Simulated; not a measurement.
**PtS2 (1T monolayer): G0W0 under other settings**

A base run on PtS2 (1T monolayer), then changed inputs.

Method: G0W0 on PBEsol, plane waves, PAW; PAW set soft_1.

This is a report of a sequence of runs, with most program output left out.

In doubt: GW ran without a cut-off Coulomb interaction for the vacuum (step 4), so the values of those runs are not to be relied on.

**1. The structure**

The cell holds 3 atoms: 1 Pt and 2 S. Its edges and angles: a = 3.538 Å, b = 3.538 Å, c = 28.100 Å, α = 90.0°, β = 90.0°, γ = 120.0°. Vacuum lies along c.

The structure was relaxed with PBEsol. The runs that relaxed it are not among those shown. Spin-orbit coupling is left out unless a step names it. The Coulomb interaction is cut off across the vacuum.

**2. The base run: 3×3×1 mesh, 274 empty bands, screening to 54 eV, PAW set soft_1 files**

Now the one-shot GW correction: screening in the RPA, then the self-energy of the levels asked for. This step takes PAW set soft_1 files.

input.yaml

```yaml
crystal:
  lattice:
    - [3.5379929514, 0.0, 0.0]
    - [-1.7689964757, 3.0639917743, 0.0]
    - [0.0, 0.0, 28.1]
  atoms:
    - { symbol: Pt, position: [0.0, 0.0, 0.5] }
    - { symbol: S, position: [0.3333333333, 0.6666666667, 0.5432342629] }
    - { symbol: S, position: [0.6666666667, 0.3333333333, 0.4567657371] }
  periodic: [true, true, false]
kpoints:
  mp_grid: { grid: [3, 3, 1] }
hamiltonian:
  xc: pbesol
  pseudopotentials: { kind: paw, paw: { folder: soft_1 }, xc_functional: pbe }
scf:
  occupations: { method: fixed }
gw:
  n_empty_bands: 274
  ecut_chi: 54.0
  qp_bands: [v2, c2]
  qp_kpoints: band_edges
  screening: { model: contour_deformation }
```

Run with:

```console
dft run input.yaml --threads 8 --pin off --max-ram 17510MiB --backend cpu --events-out ev --progress --plain --runs-dir out
```

It took 5.2 s on 8 threads of INTEL XEON PLATINUM 8581C at 2.10GHz (Emerald Rapids), shared host; peak memory 1.2 GiB; 29 s of CPU time.

This step gave:

```yaml
bands_summed: 289
plane_waves_in_the_screening_matrix: 273
q_points_in_the_mesh: 9
g0w0_gap_on_the_mesh: 3.616 eV
k_of_the_valence_top: 0, 0, 0
k_of_the_conduction_bottom: 0, 0.3333, 0
starting_gap_on_the_mesh: 2.464 eV
z_at_the_valence_top: 0.7399
z_at_the_conduction_bottom: 0.7441
least_direct_g0w0_gap_on_the_computed_points: 3.868 eV
```

The gap on the mesh goes from 2.46 eV to 3.62 eV, a correction of +1.15 eV. Between the two edge states, bare exchange in place of the xc potential would open the gap by 5.88 eV, and correlation takes back 4.73 eV.

**3. Variant: taller cell**

The cell differs from the one that the last finished run ended in (c 28.100 → 40.100 Å).

input.yaml, the sections that differ from step 2:

```yaml
crystal:
  lattice:
    - [3.5379929514, 0.0, 0.0]
    - [-1.7689964757, 3.0639917743, 0.0]
    - [0.0, 0.0, 40.1]
  atoms:
    - { symbol: Pt, position: [0.0, 0.0, 0.5] }
    - { symbol: S, position: [0.3333333333, 0.6666666667, 0.5302963289] }
    - { symbol: S, position: [0.6666666667, 0.3333333333, 0.4697036711] }
  periodic: [true, true, false]
gw:
  n_empty_bands: 391
  ecut_chi: 54.0
  qp_bands: [v2, c2]
  qp_kpoints: band_edges
  screening: { model: contour_deformation }
# kpoints, hamiltonian, scf: as in step 2
```

Run time: 12 s. Hardware: 8 threads; peak memory 2.1 GiB.

The G0W0 gap on the mesh is 3.618 eV.

Against the base:

| setting | base | variant |
| --- | --- | --- |
| empty bands | 274 | 391 |
| cell height (Å) | 28.1 | 40.1 |

| quantity | variant | base |
| --- | --- | --- |
| starting gap on the mesh | 2.464 | 2.464 |
| G0W0 gap on the mesh | 3.618 | 3.616 |
| least direct G0W0 gap on the computed points | 3.868 | 3.868 |
| Z at the valence top | 0.740 | 0.740 |
| Z at the conduction bottom | 0.744 | 0.744 |

**4. Variant: repeated sheets, Coulomb interaction not cut**

The cell differs from the one that the last finished run ended in (c 40.100 → 26.400 Å).

input.yaml, the sections that differ from step 3:

```yaml
crystal:
  lattice:
    - [3.5379929514, 0.0, 0.0]
    - [-1.7689964757, 3.0639917743, 0.0]
    - [0.0, 0.0, 26.4]
  atoms:
    - { symbol: Pt, position: [0.0, 0.0, 0.5] }
    - { symbol: S, position: [0.3333333333, 0.6666666667, 0.5460182874] }
    - { symbol: S, position: [0.6666666667, 0.3333333333, 0.4539817126] }
  periodic: [true, true, true]
gw:
  n_empty_bands: 257
  ecut_chi: 54.0
  qp_bands: [v2, c2]
  qp_kpoints: band_edges
  screening: { model: contour_deformation }
# kpoints, hamiltonian, scf: as in step 3
```

The job ended after 4.1 s (8 threads; peak memory 1.1 GiB; 23 s of CPU time).

Against the base:

| setting | base | variant |
| --- | --- | --- |
| empty bands | 274 | 257 |
| cell height (Å) | 28.1 | 26.4 |
| Coulomb cut-off | across the vacuum | none |

| quantity | variant | base |
| --- | --- | --- |
| starting gap on the mesh | 2.464 | 2.464 |
| G0W0 gap on the mesh | 3.625 | 3.616 |
| least direct G0W0 gap on the computed points | 3.861 | 3.868 |
| Z at the valence top | 0.738 | 0.740 |
| Z at the conduction bottom | 0.742 | 0.744 |

**5. Summary of results**

```
base                                         : 3.62 eV, 5.2 s
taller cell                                  : 3.62 eV, 12 s
repeated sheets, Coulomb interaction not cut : 3.63 eV, 4.1 s
```

Taller cell: the gap moves by +0.002 eV and the time by a factor of 2.4. The variant differs from the base in empty bands and cell height together, so the change can't be laid to one of them. Repeated sheets, Coulomb interaction not cut: the gap moves by +0.01 eV; such settings are too crude to quote. The variant differs from the base in empty bands, cell height and Coulomb cut-off together, so the change can't be laid to one of them. All runs here use a coarse mesh and modest cutoffs; they test settings and are not final values. Mesh or cutoff lie under what a gap needs, so these runs test behaviour and cost; their gaps are not to be quoted. The mesh in the plane is coarse for a sheet; gap and any exciton binding can still move on denser ones. The runs have no spin polarisation. For a closed low-spin shell that is the natural state; where a d or f shell is open it is a constraint, and the gap is then not the crystal's own. With d states at the gap, one-shot GW leans hard on its start. The many-body steps are scalar-relativistic: spin-orbit coupling is not in them.

[Paths, hosts, dates, memory and timing lines, banners, echoed tables and standing remarks are left out of the program output.]

[Logs are printed without paths, hosts, clocks, repeated set-up lines and the standing remarks that a program may print on its own settings, such as how far it seeks lower states.]

[Runs of the session that timed out or met a known fault of the program may be left out.]

[Cells called generated may have been cut or substituted from an entry of the Crystallography Open Database or the Materials Project.]

[Hosts, paths, dates, database ids (printed as entryN), source tags and the programs' standing remarks are cut or masked in the printed files.]
